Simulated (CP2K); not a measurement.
## NEXAFS of oxalic acid from linear-response TDDFT

Where do the core excitations of oxalic acid lie (C K edge), and which settings decide that?

Calculated with CP2K 2026.2; linear-response TDDFT with core-valence separation, all-electron GAPW.

## 1. Set-up

Bond lengths: O1–C2 1.340 Å, C2–O3 1.215 Å, C2–C4 1.559 Å, C4–O5 1.340 Å, C4–O6 1.215 Å, O1–H7 0.979 Å, O5–H8 0.979 Å. Angles: O1–C2–O3 121.9°, O1–C2–C4 112.7°, O3–C2–C4 125.4°, C2–O1–H7 104.5°, C2–C4–O5 112.7°, C2–C4–O6 125.4°, O5–C4–O6 121.9°, C4–O5–H8 104.5°.

## 2. Geometry

The start structure is a rough guess, built from the bonding pattern.

Contents of run.inp:

```
&GLOBAL
  PROJECT mol
  RUN_TYPE GEO_OPT
  PRINT_LEVEL LOW
  PREFERRED_DIAG_LIBRARY SCALAPACK
&END GLOBAL
&MOTION
  &GEO_OPT
    OPTIMIZER BFGS
    MAX_ITER 60
    MAX_FORCE 6.0E-4
    MAX_DR 6.0E-3
    RMS_DR 3.0E-3
  &END GEO_OPT
&END MOTION
&FORCE_EVAL
  &DFT
    BASIS_SET_FILE_NAME BASIS_MOLOPT_UZH
    POTENTIAL_FILE_NAME POTENTIAL_UZH
    CHARGE 0
    &MGRID
      CUTOFF 320
      REL_CUTOFF 40
    &END MGRID
    &SCF
      EPS_SCF 1.0E-6
      MAX_SCF 60
    &END SCF
    &XC
      &XC_FUNCTIONAL PBE
      &END XC_FUNCTIONAL
    &END XC
  &END DFT
  &SUBSYS
    &CELL
      ABC 11 11 11
      PERIODIC XYZ
    &END CELL
    &TOPOLOGY
      &CENTER_COORDINATES
      &END CENTER_COORDINATES
    &END TOPOLOGY
    &COORD
      O    -1.015900    0.876000   -1.188100
      C    -0.733400    0.262800   -0.030300
      O    -1.559100    0.148600    0.854100
      C     0.733400   -0.262900    0.030300
      O     1.015900   -0.876100    1.188100
      O     1.559100   -0.148600   -0.854100
      H    -1.950100    1.153100   -1.097200
      H     1.950200   -1.153000    1.097300
    &END COORD
    &KIND O
      BASIS_SET TZV2P-MOLOPT-PBE-GTH-q6
      POTENTIAL GTH-PBE-q6
    &END KIND
    &KIND C
      BASIS_SET TZV2P-MOLOPT-PBE-GTH-q4
      POTENTIAL GTH-PBE-q4
    &END KIND
    &KIND H
      BASIS_SET TZV2P-MOLOPT-PBE-GTH-q1
      POTENTIAL GTH-PBE-q1
    &END KIND
  &END SUBSYS
&END FORCE_EVAL
```

On the command line:

```sh
OMP_NUM_THREADS=4 cp2k.psmp -i run.inp -o run.out
```

Numbers of over 12 decimals in the logs are rounded to 6 here.

The program printed:

```text
 [... set-up and first SCF ...]
    16 DIIS/Diag.  0.12E-05    0.4     0.00000067       -76.6719116925 -3.48E-12
  *** SCF run converged in    16 steps ***
  Electronic density on regular grids:        -33.9999999562        0.0000000438
  Core density on regular grids:               33.9999999987       -0.0000000013
  Total charge density on r-space grids:        0.0000000425
  Total charge density g-space grids:           0.0000000425
  Overlap energy of the core charge distribution:               8.56445e-07
[...]
Total charge density on r-space grids:        0.0000002267
  Total charge density g-space grids:           0.0000002267
  Overlap energy of the core charge distribution:               8.25634e-07
  Self energy of the core charge distribution:               -195.642710
  Core Hamiltonian energy:                                     56.572331
  Hartree energy:                                              80.517370
  Exchange-correlation energy:                                -18.121346
  Total energy:                                               -76.674353
 ENERGY| Total FORCE_EVAL ( QS ) energy [hartree]            -76.674353
```

The job ended after 65 s (4 threads of Arm Neoverse V2, shared host; peak memory 0.8 GiB).

The optimisation converged. Bond lengths (Å): O1–C2 1.362, C2–O3 1.216, C2–C4 1.557, C4–O5 1.362, C4–O6 1.216, O–H 0.981.

## 3. C K edge, PBEh(45%), aug-cc-pVDZ

One atom of each bonding pattern is excited: C2 (bonded to C and 2 O), counted 2 times.

Contents of run.inp:

```
&GLOBAL
  PROJECT mol
  RUN_TYPE ENERGY
  PRINT_LEVEL LOW
  PREFERRED_DIAG_LIBRARY SCALAPACK
&END GLOBAL
&FORCE_EVAL
  &DFT
    BASIS_SET_FILE_NAME EMSL_BASIS_SETS
    POTENTIAL_FILE_NAME POTENTIAL
    AUTO_BASIS RI_XAS MEDIUM
    CHARGE 0
    &MGRID
      CUTOFF 300
      REL_CUTOFF 50
      NGRIDS 5
    &END MGRID
    &QS
      METHOD GAPW
    &END QS
    &POISSON
      PERIODIC NONE
      PSOLVER WAVELET
    &END POISSON
    &SCF
      SCF_GUESS ATOMIC
      EPS_SCF 1.0E-07
      MAX_SCF 60
    &END SCF
    &XC
      &XC_FUNCTIONAL
        &HYB_GGA_XC_PBEH
          _BETA 0.45
        &END HYB_GGA_XC_PBEH
      &END XC_FUNCTIONAL
      &HF
        FRACTION 0.45
        &MEMORY
          MAX_MEMORY 6000
        &END MEMORY
      &END HF
    &END XC
    &XAS_TDP
      &DONOR_STATES
        DEFINE_EXCITED BY_INDEX
        ATOM_LIST 2
        STATE_TYPES 1s
        N_SEARCH 6
        LOCALIZE
      &END DONOR_STATES
      TAMM_DANCOFF T
      N_EXCITED 30
      GRID C 150 200
      &KERNEL
        RI_REGION 3
        &XC_FUNCTIONAL
          &HYB_GGA_XC_PBEH
            _BETA 0.45
          &END HYB_GGA_XC_PBEH
        &END XC_FUNCTIONAL
        &EXACT_EXCHANGE
          FRACTION 0.45
        &END EXACT_EXCHANGE
      &END KERNEL
    &END XAS_TDP
    &LOCALIZE
    &END LOCALIZE
  &END DFT
  &SUBSYS
    &CELL
      ABC 12 12 12
      PERIODIC NONE
    &END CELL
    &TOPOLOGY
      &CENTER_COORDINATES
      &END CENTER_COORDINATES
    &END TOPOLOGY
    &COORD
      O    -0.998653    0.904988   -1.173000
      C    -0.735806    0.254486   -0.005577
      O    -1.536309    0.093567    0.895716
      C     0.735622   -0.254477    0.005892
      O     0.999031   -0.905123    1.173044
      O     1.535769   -0.093359   -0.895629
      H    -1.935770    1.186902   -1.108677
      H     1.936117   -1.186984    1.108232
    &END COORD
    &KIND O
      BASIS_SET aug-cc-pVDZ
      POTENTIAL ALL
    &END KIND
    &KIND C
      BASIS_SET aug-cc-pVDZ
      POTENTIAL ALL
    &END KIND
    &KIND H
      BASIS_SET aug-cc-pVDZ
      POTENTIAL ALL
    &END KIND
  &END SUBSYS
&END FORCE_EVAL
```

The program printed:

```text
[banner, memory and clock lines left out]
 [... set-up lines ...]
 [... banner ...]
 TOTAL NUMBERS AND MAXIMUM NUMBERS
  Total number of            - Atomic kinds:                                   3
                             - Atoms:                                          8
                             - Shell sets:                                    58
                             - Shells:                                        64
                             - Primitive Cartesian functions:                116
                             - Cartesian basis functions:                    168
                             - Spherical basis functions:                    156
  Maximum angular momentum of the orbital basis functions:                     2
 SCF PARAMETERS         Density guess:                                    ATOMIC
                        max_scf:                                              60
                        max_scf_history:                                       0
                        max_diis:                                              4
                        eps_scf:                                        1.00E-07
                        eps_scf_history:                                0.00E+00
                        eps_diis:                                       1.00E-01
                        eps_eigval:                                     1.00E-05
                        level_shift [a.u.]:                             0.000000
                        Mixing method:                           DIRECT_P_MIXING
                        No outer SCF
 Extrapolation method: initial_guess
 Number of electrons:                                                         46
 Number of occupied orbitals:                                                 23
 Number of molecular orbitals:                                                23
 Number of orbital functions:                                                156
 Number of independent orbital functions:                                    156
 SCF WAVEFUNCTION OPTIMIZATION
  Step     Update method      Time    Convergence         Total energy    Change
     1 P_Mix/Diag. 0.40E+00    4.5     0.41084301      -379.1779146737 -3.79E+02
     2 P_Mix/Diag. 0.40E+00    1.1     0.26876463      -378.5322372834  6.46E-01
     3 P_Mix/Diag. 0.40E+00    1.1     0.15895711      -378.2497094025  2.83E-01
     4 P_Mix/Diag. 0.40E+00    1.1     0.09940372      -378.1196557700  1.30E-01
     5 DIIS/Diag.  0.69E-02    1.1     0.06468148      -378.0563415767  6.33E-02
     6 DIIS/Diag.  0.53E-02    1.1     0.01402621      -377.9833437702  7.30E-02
     7 DIIS/Diag.  0.14E-01    1.1     0.02422199      -377.9827692242  5.75E-04
     8 DIIS/Diag.  0.52E-03    1.1     0.00142672      -377.9834685726 -6.99E-04
     9 DIIS/Diag.  0.51E-03    1.1     0.00054794      -377.9834694236 -8.51E-07
    10 DIIS/Diag.  0.13E-03    1.1     0.00008281      -377.9834699020 -4.78E-07
    11 DIIS/Diag.  0.13E-03    1.2     0.00005611      -377.9834699102 -8.20E-09
    12 DIIS/Diag.  0.23E-04    1.1     0.00001918      -377.9834699216 -1.14E-08
    13 DIIS/Diag.  0.12E-04    1.1     0.00001185      -377.9834699223 -6.29E-10
    14 DIIS/Diag.  0.41E-05    1.1     0.00000174      -377.9834699225 -2.52E-10
    15 DIIS/Diag.  0.27E-05    1.1     0.00000126      -377.9834699225 -7.50E-12
    16 DIIS/Diag.  0.11E-05    1.1     0.00000036      -377.9834699225 -6.20E-12
    17 DIIS/Diag.  0.17E-06    1.2     0.00000013      -377.9834699225 -2.27E-13
    18 DIIS/Diag.  0.30E-07    1.2     0.00000002      -377.9834699225  1.71E-13
  *** SCF run converged in    18 steps ***
  Electronic density on regular grids:        -34.9094175158       11.0905824842
  Core density on regular grids:               46.0000000000        0.0000000000
  Hard and soft densities (Lebedev):         -198.9735244270     -187.8829410151
  Total Rho_soft + Rho1_hard - Rho1_soft      -46.0000009277
  Total charge density (r-space):              -0.0000009277
  Total Rho_soft + Rho0_soft (g-space):        -0.0000010176
  Overlap energy of the core charge distribution:               3.39483e-06
  Self energy of the core charge distribution:               -352.686922
  Core Hamiltonian energy:                                    -39.915059
  Hartree energy:                                             109.419392
  Exchange-correlation energy:                                -11.032876
  Hartree-Fock Exchange energy:                               -19.743688
  GAPW| Exc from hard and soft atomic rho1:                   -14.675034
  GAPW| local Eh = 1 center integrals:                        -49.349286
  Total energy:                                              -377.983470
  !===========================================================================!
  !                              XAS TDP                                      !
  !    Starting TDDFPT driven X-rays absorption spectroscopy calculations     !
  !===========================================================================!
  # Create and initialize the XAS_TDP environment
 LOCALIZE| The spread relative to a set of orbitals is computed
 LOCALIZE| Orbitals to be localized: Those with index between          1 and        6
 LOCALIZE| Spread defined by the Berry phase operator
 LOCALIZE| Optimal unitary transformation generated by Jacobi algorithm
  XAS_TDP| Reference calculation: Restricted Closed-Shell Kohn-Sham
  XAS_TDP| Tamm-Dancoff Approximation (TDA): On
  XAS_TDP| Transition Dipole Representation: VELOCITY
  XAS_TDP| EPS_PGF_XAS: 1.0E-05 (= EPS_PGF_ORB)
  XAS_TDP| EPS_FILTER: 1.0E-10
  XAS_TDP| Radial Grid(s) Info: Kind,  na,  nr
                                   C, 150, 200
  XAS_TDP| RI Region's Radius:  3.00 Ang
  XAS_TDP| XC Kernel Functional(s) used for the kernel:
 [... set-up lines ...]
  XAS_TDP| Exact Exchange Kernel: Yes
  EXACT_EXCHANGE| Scale: 0.450
  EXACT_EXCHANGE| Potential : Coulomb
  EXACT_EXCHANGE| EPS_SCREENING: 1.0E-08
  XAS_TDP| Overlap matrix occupation:  1.00
  # Localizing core orbitals for better identification
    Spread Functional     sum_in -w_i ln(|z_in|^2)    sum_in w_i(1-|z_in|^2)
                          sum_in w_i(1-|z_in|^2)/n
    Initial Spread (Berry) :                 7.0683652319        6.7363638653
                                             1.1227273109
    Localization by iterative Jacobi rotation
    Localization  for spin   1 converged in      2 iterations
    Spread Functional     sum_in -w_i ln(|z_in|^2)    sum_in w_i(1-|z_in|^2)
                          sum_in w_i(1-|z_in|^2)/n
    Total Spread (Berry) :                   0.4106204603        0.4102268280
                                             0.0683711380
  # Diagonalize localized MOs wrt the KS matrix in the subspace of each excited
    atom for better donor state identification.
  # Assign the relevant subset of the    6  lowest energy MOs to excited atoms
                    Associated    Associated        Distance to   MO spread (Ang^2)
  Spin  MO index    atom index     atom kind    MO center (Ang)   -w_i ln(|z_ij|^2)
     1         5             2             C          9.424E-05           2.754E-02
  # Integrating the xc kernel on the atomic grids ...
      Excited atom, natoms in RI_REGION:
                 2                    7
  # Computing the RI 3-center Coulomb integrals ...
  # Computing the RI 3-center Exchange integrals for batch    1(/   1) of 1 atoms of kind: C
  # Start of calculations for donor state of type 1s for atom   2 of kind C
    The following localized MO(s) have been associated with the donor state(s)
    based on the overlap with the components of a minimal STO basis:
                                             Spin   MO index     overlap(sum)
                                                1          5          0.99990
    The next best overlap for spin 1 is 0.00000 for MO with index    1
    Mulliken population analysis retricted to the associated MO(s) yields:
                                                  Spin  MO index     charge
                                                     1         5      1.001
    Calculations done:
    First singlet XAS excitation energy (eV):                283.164208
  !===========================================================================!
  !     End of TDDFPT driven X-rays absorption spectroscopy calculations      !
  !===========================================================================!
 ENERGY| Total FORCE_EVAL ( QS ) energy [hartree]           -377.983470
```

Wall time 28 s (4 threads); peak memory 1.6 GiB.

156 basis functions. The leading line of an atom is its first one with 35 % of the strongest within 2.5 eV of its lowest line over the strength cut. The first lines with a strength over 0.0015, states within 0.01 eV together:

```csv
atom,energy (eV),states,"strength, one atom"
"C2 (bonded to C and 2 O), 2 alike",283.16,1,0.0627
,288.48,1,0.0224
,288.69,1,0.0030
,289.23,1,0.0100
,290.37,1,0.0045
,290.59,1,0.0135
,291.17,1,0.0120
```

On this uncorrected scale the thresholds (GW2X ionisation energy less its shift, from the run below) lie at C2 291.0 eV; lines above them are discretised continuum.

Broadened with Gaussians of full width 0.5 eV, alike atoms added (oscillator strength per eV; rows of zeros left out):

```csv
E (eV),sum
282.50,0.002
282.75,0.036
283.00,0.175
283.25,0.216
283.50,0.068
283.75,0.005
288.00,0.007
288.25,0.049
288.50,0.091
288.75,0.051
289.00,0.029
289.25,0.038
289.50,0.016
289.75,0.002
290.00,0.005
290.25,0.030
290.50,0.062
290.75,0.049
291.00,0.041
291.25,0.050
291.50,0.073
291.75,0.128
292.00,0.119
292.25,0.078
292.50,0.048
292.75,0.040
293.00,0.019
293.25,0.010
293.50,0.009
293.75,0.015
294.00,0.016
294.25,0.031
294.50,0.030
294.75,0.015
295.00,0.016
295.25,0.010
295.50,0.003
295.75,0.002
296.00,0.008
296.25,0.026
296.50,0.031
296.75,0.018
297.00,0.016
```

## 4. GW2X correction, C K edge

Changed: GW2X switched on. The orbitals of the earlier run with this functional and basis are copied in, so most of the SCF is skipped.

Changes to run.inp since step 3:

```diff
@@ -25,3 +25,3 @@
     &SCF
-      SCF_GUESS ATOMIC
+      SCF_GUESS RESTART
       EPS_SCF 1.0E-07
@@ -64,2 +64,4 @@
       &END KERNEL
+      &GW2X
+      &END GW2X
     &END XAS_TDP
```

The program printed:

```text
 [... SCF ...]
 Total energy:                                              -377.983470
 [...]
  # Start of calculations for donor state of type 1s for atom   2 of kind C
    The following localized MO(s) have been associated with the donor state(s)
    based on the overlap with the components of a minimal STO basis:
                                             Spin   MO index     overlap(sum)
                                                1          5          0.99990
    The next best overlap for spin 1 is 0.00000 for MO with index    1
    Mulliken population analysis retricted to the associated MO(s) yields:
                                                  Spin  MO index     charge
                                                     1         5      1.001
    - GW2X correction for donor MO with spin  1 and MO index    5:
                             iteration                convergence (eV)
                                     1                       11.167872
                                     2                        1.130051
                                     3                        0.005835
      Final GW2X shift for this donor MO (eV):   6.787508
    Calculations done:
    First singlet XAS excitation energy (eV):                289.951716
    Ionization potentials for XPS (GW2X):                    297.746903
  !===========================================================================!
  !     End of TDDFPT driven X-rays absorption spectroscopy calculations      !
  !===========================================================================!
 ENERGY| Total FORCE_EVAL ( QS ) energy [hartree]           -376.406734
```

It took 9.5 s on 4 threads; peak memory 1.6 GiB.

The closing ENERGY line (-376.407 Ha) differs from the SCF total energy (-377.983 Ha); it is printed after the GW2X step and isn't used here.

Against PBEh(45%) in aug-cc-pVDZ, the leading line moves by +6.79 eV, to 289.95 eV.

```csv
atom,GW2X shift (eV),core ionisation energy (eV),leading line (eV),term value (eV)
C2,6.79,297.75,289.95,7.80
```

## 5. Another functional, C K edge

Changed: functional from PBEh(45%) to BHandHLYP.

Changes to run.inp since step 3:

```diff
@@ -31,8 +31,7 @@
       &XC_FUNCTIONAL
-        &HYB_GGA_XC_PBEH
-          _BETA 0.45
-        &END HYB_GGA_XC_PBEH
+        &HYB_GGA_XC_BHANDHLYP
+        &END HYB_GGA_XC_BHANDHLYP
       &END XC_FUNCTIONAL
       &HF
-        FRACTION 0.45
+        FRACTION 0.5
         &MEMORY
@@ -56,8 +55,7 @@
         &XC_FUNCTIONAL
-          &HYB_GGA_XC_PBEH
-            _BETA 0.45
-          &END HYB_GGA_XC_PBEH
+          &HYB_GGA_XC_BHANDHLYP
+          &END HYB_GGA_XC_BHANDHLYP
         &END XC_FUNCTIONAL
         &EXACT_EXCHANGE
-          FRACTION 0.45
+          FRACTION 0.5
         &END EXACT_EXCHANGE
```

The program printed:

```text
 [... SCF ...]
 Total energy:                                              -378.187714
 [...]
  # Start of calculations for donor state of type 1s for atom   2 of kind C
    The following localized MO(s) have been associated with the donor state(s)
    based on the overlap with the components of a minimal STO basis:
                                             Spin   MO index     overlap(sum)
                                                1          5          0.99970
    The next best overlap for spin 1 is 0.00000 for MO with index    1
    Mulliken population analysis retricted to the associated MO(s) yields:
                                                  Spin  MO index     charge
                                                     1         5      1.000
    Calculations done:
    First singlet XAS excitation energy (eV):                285.235480
  !===========================================================================!
  !     End of TDDFPT driven X-rays absorption spectroscopy calculations      !
  !===========================================================================!
 ENERGY| Total FORCE_EVAL ( QS ) energy [hartree]           -378.187714
```

Wall time 28 s (4 threads); peak memory 1.6 GiB.

Against PBEh(45%) in aug-cc-pVDZ, the leading line moves by +2.08 eV, to 285.24 eV; the strength of C2's goes from 0.0627 to 0.0674. The next line of C2 over the strength cut lies 5.66 eV higher, against 5.32.

(Part 1 of 2 ends here.)

[Banner, clock and machine lines of the logs are left out without a mark of their own.]

[Logs are printed without paths, hosts, clocks, repeated set-up lines and the standing remarks that a program may print on its own settings, such as how far it seeks lower states.]

[Hosts, paths, dates, database ids (printed as entryN), source tags and the programs' standing remarks are cut or masked in the printed files.]
